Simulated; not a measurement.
## linear Pd chain under tension and compression

Aim: how do moment and conductance of the linear Pd chain follow its length?

Main program and level: unnamed code; DFT PBE, plane waves, PAW; relaxation of a chain's period, in the first sound run; inputs show where later runs differ.

This is a report of a sequence of runs, with most program output left out.

### Step 1. The structure

The cell holds 1 atom: 1 Pd. Cell: a = 7.500 Å, b = 7.500 Å, c = 2.585 Å, α = 90.0°, β = 90.0°, γ = 90.0°. Vacuum lies along a and b. The structure's axis is c.

### Step 2. Relaxing the period

Band widths follow the bond lengths, so the chain is relaxed first. The atoms and the third cell vector are free; the box across stays fixed as vacuum. Moments are seeded so that a magnetic state can form if it lies lower. A Fermi-Dirac smearing is set since the result may be a metal. The pressure printed is a third of the stress's trace over the whole box, vacuum included; only the stress along the axis is relaxed.

input.yaml reads:

```yaml
crystal:
  lattice:
    - [7.5, 0.0, 0.0]
    - [0.0, 7.5, 0.0]
    - [0.0, 0.0, 2.5854]
  atoms:
    - { symbol: Pd, position: [0.5, 0.5, 0.0], spin: 0.6 }
magnetization:
  spin_polarized: true
kpoints:
  mp_grid: { grid: [1, 1, 31] }
scf:
  occupations: { method: fermi_dirac, width: 0.05 }
hamiltonian:
  xc: pbe
relax:
  cell: { fix: [a, b, alpha, beta, gamma] }
  max_steps: 60
```

On the command line:

```
dft run input.yaml --threads 4 --pin off --max-ram 8192MiB --backend cpu --events-out ev --progress --plain --runs-dir out
```

Wall time 5.6 s (4 threads of Arm Neoverse V2, shared host); peak memory 0.39 GiB; 21 s of CPU time.

Step by step:

```
step  energy less that of the first step (eV)  largest force component (eV/Å)  pressure (GPa)  volume (Å³)
   1                                   0.0000                          0.0000           -0.75       145.43
   2                                  -0.0471                          0.0000           -0.41       140.52
   3                                  -0.0605                          0.0000           -0.08       136.01
  4*                                  -0.0594                          0.0000           -0.08       136.01
```

Relaxation steps marked * repeat the geometry before them on a plane-wave basis chosen anew for their cell, so energy and pressure can jump there.

| cell as run | before | after | change |
| --- | --- | --- | --- |
| c (Å) | 2.585 | 2.418 | -6.5 % |

The relaxed structure:

```cif
data_structure
_symmetry_space_group_name_H-M 'P 1'
_symmetry_Int_Tables_number 1
_cell_length_a 7.5000
_cell_length_b 7.5000
_cell_length_c 2.4179
_cell_angle_alpha 90.000
_cell_angle_beta 90.000
_cell_angle_gamma 90.000
_cell_volume 136.01
loop_
_atom_site_label
_atom_site_type_symbol
_atom_site_fract_x
_atom_site_fract_y
_atom_site_fract_z
_atom_site_occupancy
Pd1 Pd 0.50000 0.50000 0.00000 1
```

This step gave:

```
energy at zero smearing    : -6970.3671 eV
total moment               : 0.2697 μB
absolute moment            : 0.2703 μB
cell length along the wire : 2.418 Å
```

Site moment by atom:

```csv
atom,site moment (μB)
Pd1,0.237
```

The cell's length comes to 2.418 Å with an absolute moment of 0.27 μB a cell.

### Step 3. At a set period, period over the relaxed period 0.88, k-mesh 1×1×38

This step: DFT PBE, plane waves, PAW; channels and complex bands of a perfect chain.

The period is set to 0.88 times the relaxed one: shorter bonds widen the bands.

The cell differs from the one that the last finished run ended in (c 2.418 → 2.128 Å).

input.yaml, the sections that differ from step 2:

```yaml
crystal:
  lattice:
    - [7.5, 0.0, 0.0]
    - [0.0, 7.5, 0.0]
    - [0.0, 0.0, 2.1277944965]
  atoms:
    - { symbol: Pd, position: [0.5, 0.5, 0.0], spin: 0.24 }
kpoints:
  mp_grid: { grid: [1, 1, 38] }
output:
  transmission:
    e_range: [-2, 2]
    de: 0.035
    kmesh: [1, 1]
    reduced_basis: true
    leads: [[0, 0]]
  stress: true
# magnetization, scf, hamiltonian: as in step 2
# relax: removed
```

It took 17 s on 4 threads; peak memory 0.42 GiB.

Numbers from this step:

```
energy at zero smearing                                   : -6969.8416 eV
channels at the energy nearest the Fermi level, spin up   : 4
channels at the energy nearest the Fermi level, spin down : 4
conductance of the lead as this run defines it            : 4.000 G₀
band gap                                                  : 0 eV
```

Table of open channels of the lead by energy, zero at the Fermi level:

```csv
energy (eV),spin up,spin down
-2.00,5,5
-1.90,5,5
-1.79,5,5
-1.69,5,5
-1.58,5,5
-1.48,5,5
-1.37,6,6
-1.23,6,6
-1.12,4,4
-1.02,4,4
-0.92,4,4
-0.81,4,4
-0.70,4,4
-0.60,4,4
-0.49,4,4
-0.39,4,4
-0.28,4,4
-0.18,4,4
-0.07,4,4
-0.01,4,4
0.07,4,4
0.17,4,4
0.28,4,4
0.38,4,4
0.48,3,3
0.59,1,1
0.69,1,1
0.80,1,1
0.91,1,1
1.01,1,1
1.11,1,1
1.22,1,1
1.36,1,1
1.47,1,1
1.57,1,1
1.68,1,1
1.78,1,1
1.89,1,1
1.99,1,1
```

At the computed energy nearest the Fermi level there are 4 spin-up and 4 spin-down channels, and the thermal average gives 4.00 G₀.

### Step 4. The chain at a fixed length, period over the relaxed period 0.92, k-mesh 1×1×36

The period is set to 0.92 times the relaxed one: shorter bonds widen the bands.

The cell differs from the one that the last finished run ended in (c 2.128 → 2.225 Å).

Edit input.yaml of step 3 so:

```diff
@@ -4,3 +4,3 @@
     - [0.0, 7.5, 0.0]
-    - [0.0, 0.0, 2.1277944965]
+    - [0.0, 0.0, 2.2245124282]
   atoms:
@@ -10,3 +10,3 @@
 kpoints:
-  mp_grid: { grid: [1, 1, 38] }
+  mp_grid: { grid: [1, 1, 36] }
 scf:
```

Run time: 16 s. Hardware: 4 threads; peak memory 0.42 GiB.

At the computed energy nearest the Fermi level there are 4 spin-up and 4 spin-down channels, and the thermal average gives 4.00 G₀.

### Step 5. The chain at a fixed length, period over the relaxed period 0.96, k-mesh 1×1×35

The period is set to 0.96 times the relaxed one: shorter bonds widen the bands.

The cell differs from the one that the last finished run ended in (c 2.225 → 2.321 Å).

Edit input.yaml of step 4 so:

```diff
@@ -4,3 +4,3 @@
     - [0.0, 7.5, 0.0]
-    - [0.0, 0.0, 2.2245124282]
+    - [0.0, 0.0, 2.3212303599]
   atoms:
@@ -10,3 +10,3 @@
 kpoints:
-  mp_grid: { grid: [1, 1, 36] }
+  mp_grid: { grid: [1, 1, 35] }
 scf:
```

Run time: 15 s. Hardware: 4 threads; peak memory 0.4 GiB; 51 s of CPU time.

At the computed energy nearest the Fermi level there are 4 spin-up and 4 spin-down channels, and the thermal average gives 4.00 G₀.

### Step 6. At a set period, period over the relaxed period 1, k-mesh 1×1×34

The period is set to 1.0 times the relaxed one, as the point of reference.

Edit input.yaml of step 5 so:

```diff
@@ -4,3 +4,3 @@
     - [0.0, 7.5, 0.0]
-    - [0.0, 0.0, 2.3212303599]
+    - [0.0, 0.0, 2.4179482915]
   atoms:
@@ -10,3 +10,3 @@
 kpoints:
-  mp_grid: { grid: [1, 1, 35] }
+  mp_grid: { grid: [1, 1, 34] }
 scf:
```

Elapsed: 16 s, on 4 threads; peak memory 0.4 GiB.

At the computed energy nearest the Fermi level there are 4 spin-up and 4 spin-down channels, and the thermal average gives 3.98 G₀.

### Step 7. At a set period, period over the relaxed period 1.04, k-mesh 1×1×32

The period is set to 1.04 times the relaxed one: longer bonds narrow the bands.

The cell differs from the one that the last finished run ended in (c 2.418 → 2.515 Å).

Edit input.yaml of step 6 so:

```diff
@@ -4,3 +4,3 @@
     - [0.0, 7.5, 0.0]
-    - [0.0, 0.0, 2.4179482915]
+    - [0.0, 0.0, 2.5146662232]
   atoms:
@@ -10,3 +10,3 @@
 kpoints:
-  mp_grid: { grid: [1, 1, 34] }
+  mp_grid: { grid: [1, 1, 32] }
 scf:
```

Run time: 25 s. Hardware: 4 threads; peak memory 0.47 GiB; 87 s of CPU time.

At the computed energy nearest the Fermi level there are 1 spin-up and 4 spin-down channels, and the thermal average gives 2.52 G₀. The change of length costs 0.015 eV a cell and leaves an absolute moment of 0.70 μB a cell.

Between step 3 and this run (period over the relaxed period 1.04 and k-mesh 1×1×32) the value for the conductance of the lead as this run defines it moves from 4.00 G₀ to 2.52 G₀ (-37 %).

### Step 8. The chain at a fixed length, period over the relaxed period 1.08, k-mesh 1×1×31

The period is set to 1.08 times the relaxed one: longer bonds narrow the bands.

The cell differs from the one that the last finished run ended in (c 2.515 → 2.611 Å).

Edit input.yaml of step 7 so:

```diff
@@ -4,3 +4,3 @@
     - [0.0, 7.5, 0.0]
-    - [0.0, 0.0, 2.5146662232]
+    - [0.0, 0.0, 2.6113841549]
   atoms:
@@ -10,3 +10,3 @@
 kpoints:
-  mp_grid: { grid: [1, 1, 32] }
+  mp_grid: { grid: [1, 1, 31] }
 scf:
```

Run time: 22 s. Hardware: 4 threads; peak memory 0.45 GiB; 76 s of CPU time.

At the computed energy nearest the Fermi level there are 1 spin-up and 4 spin-down channels, and the thermal average gives 2.50 G₀. The change of length costs 0.076 eV a cell and leaves an absolute moment of 0.71 μB a cell.

Between step 3 and this run (period over the relaxed period 1.08 and k-mesh 1×1×31) the value for the conductance of the lead as this run defines it moves from 4.00 G₀ to 2.50 G₀ (-37 %).

### Step 9. At a set period, period over the relaxed period 1.13, k-mesh 1×1×30

The period is set to 1.13 times the relaxed one: longer bonds narrow the bands.

The cell differs from the one that the last finished run ended in (c 2.611 → 2.732 Å).

Edit input.yaml of step 8 so:

```diff
@@ -4,3 +4,3 @@
     - [0.0, 7.5, 0.0]
-    - [0.0, 0.0, 2.6113841549]
+    - [0.0, 0.0, 2.7322815694]
   atoms:
@@ -10,3 +10,3 @@
 kpoints:
-  mp_grid: { grid: [1, 1, 31] }
+  mp_grid: { grid: [1, 1, 30] }
 scf:
```

Elapsed: 23 s, on 4 threads; peak memory 0.44 GiB.

Table of open channels of the lead by energy, zero at the Fermi level:

```csv
energy (eV),spin up,spin down
-2.000,3,1
-1.790,3,1
-1.615,3,3
-1.405,3,3
-1.195,3,3
-0.985,5,3
-0.810,5,3
-0.600,3,5
-0.390,4,5
-0.215,1,3
-0.005,1,4
0.205,1,4
0.415,1,1
0.590,1,1
0.800,1,1
1.010,1,1
1.185,1,1
1.395,1,1
1.605,1,1
1.815,1,1
```

At the computed energy nearest the Fermi level there are 1 spin-up and 4 spin-down channels, and the thermal average gives 2.50 G₀. The change of length costs 0.187 eV a cell and leaves an absolute moment of 0.70 μB a cell.

For the conductance of the lead as this run defines it, step 3 gave 4.00 G₀; this run, with period over the relaxed period 1.13 and k-mesh 1×1×30, gives 2.50 G₀ (-38 %).

### Step 10. The chain at a fixed length, period over the relaxed period 1.2, k-mesh 1×1×28

The period is set to 1.2 times the relaxed one: longer bonds narrow the bands.

The cell differs from the one that the last finished run ended in (c 2.732 → 2.902 Å).

Edit input.yaml of step 9 so:

```diff
@@ -4,3 +4,3 @@
     - [0.0, 7.5, 0.0]
-    - [0.0, 0.0, 2.7322815694]
+    - [0.0, 0.0, 2.9015379498]
   atoms:
@@ -10,3 +10,3 @@
 kpoints:
-  mp_grid: { grid: [1, 1, 30] }
+  mp_grid: { grid: [1, 1, 28] }
 scf:
```

Run time: 13 s. Hardware: 4 threads; peak memory 0.4 GiB; 47 s of CPU time.

At the computed energy nearest the Fermi level there are 1 spin-up and 4 spin-down channels, and the thermal average gives 2.34 G₀. The change of length costs 0.363 eV a cell and leaves an absolute moment of 0.70 μB a cell.

Between step 3 and this run (period over the relaxed period 1.2 and k-mesh 1×1×28) the value for the conductance of the lead as this run defines it moves from 4.00 G₀ to 2.34 G₀ (-42 %).

### Step 11. The chain at a fixed length, period over the relaxed period 1.3, k-mesh 1×1×26

The period is set to 1.3 times the relaxed one: longer bonds narrow the bands.

The cell differs from the one that the last finished run ended in (c 2.902 → 3.143 Å).

Edit input.yaml of step 10 so:

```diff
@@ -4,3 +4,3 @@
     - [0.0, 7.5, 0.0]
-    - [0.0, 0.0, 2.9015379498]
+    - [0.0, 0.0, 3.143332779]
   atoms:
@@ -10,3 +10,3 @@
 kpoints:
-  mp_grid: { grid: [1, 1, 28] }
+  mp_grid: { grid: [1, 1, 26] }
 scf:
```

Wall time 14 s (4 threads); peak memory 0.4 GiB; 49 s of CPU time.

At the computed energy nearest the Fermi level there are 1 spin-up and 1 spin-down channels, and the thermal average gives 1.43 G₀. The change of length costs 0.589 eV a cell and leaves an absolute moment of 0.64 μB a cell.

For the conductance of the lead as this run defines it, step 3 gave 4.00 G₀; this run, with period over the relaxed period 1.3 and k-mesh 1×1×26, gives 1.43 G₀ (-64 %).

### Step 12. Comparing the runs

Times are for 4 threads of Arm Neoverse V2, shared host. The runs compared:

```
no.  period over the relaxed period  conductance of the lead as this run defines it (G₀)  absolute moment (μB)  energy at zero smearing less the lowest (eV)  time  memory (GiB)
  1                            0.88                                                4.000                     0                                        0.5249  17 s          0.42
  2                            0.92                                                4.000                     0                                        0.1866  16 s          0.42
  3                            0.96                                                4.000                     0                                       0.03645  15 s           0.4
  4                               1                                                3.981                0.1849                                             0  16 s           0.4
  5                            1.04                                                2.517                0.6998                                       0.01509  25 s          0.47
  6                            1.08                                                2.500                0.7086                                       0.07555  22 s          0.45
  7                            1.13                                                2.498                0.6991                                        0.1875  23 s          0.44
  8                             1.2                                                2.337                0.7015                                        0.3630  13 s           0.4
  9                             1.3                                                1.435                0.6410                                        0.5887  14 s           0.4
```

### Step 13. Outcome

| Property | Result |
| --- | --- |
| relaxed cell length | 2.418 Å |
| conductance at period × 0.88 | 4.00 G₀ |
| conductance at period × 1.0 | 3.98 G₀ |
| conductance at period × 1.13 | 2.50 G₀ |
| conductance at period × 1.3 | 1.43 G₀ |
| absolute moment at period × 0.88 | 0 μB |
| absolute moment at period × 1.0 | 0.185 μB |
| absolute moment at period × 1.3 | 0.641 μB |

In these runs no moment survives at the shortest period, and one is present from a factor of 1.0 on: longer bonds narrow the bands, which favours exchange splitting. The conductance goes from 4.00 G₀ at the shortest period to 1.43 G₀ at the longest, while the magnetic state changes too. Transport is coherent and elastic here: the atoms are frozen, so scattering by vibrations plays no part. No search over magnetic orders was made; another may lie lower. For the perfect chain only parallel moments were started; its antiparallel and spiral orders were not tested. Conductances of a perfect chain off the multiples of half a G0 come from band edges within the thermal window; the square box also splits pairs of bands that an isolated chain keeps degenerate, which moves such edges. The lead's cell of one atom keeps the chain straight and evenly spaced; a zigzag or dimerised form may lie lower.

[Logs are printed without paths, hosts, clocks, repeated set-up lines and the standing remarks that a program may print on its own settings, such as how far it seeks lower states.]

[Hosts, paths, dates, database ids (printed as entryN), source tags and the programs' standing remarks are cut or masked in the printed files.]
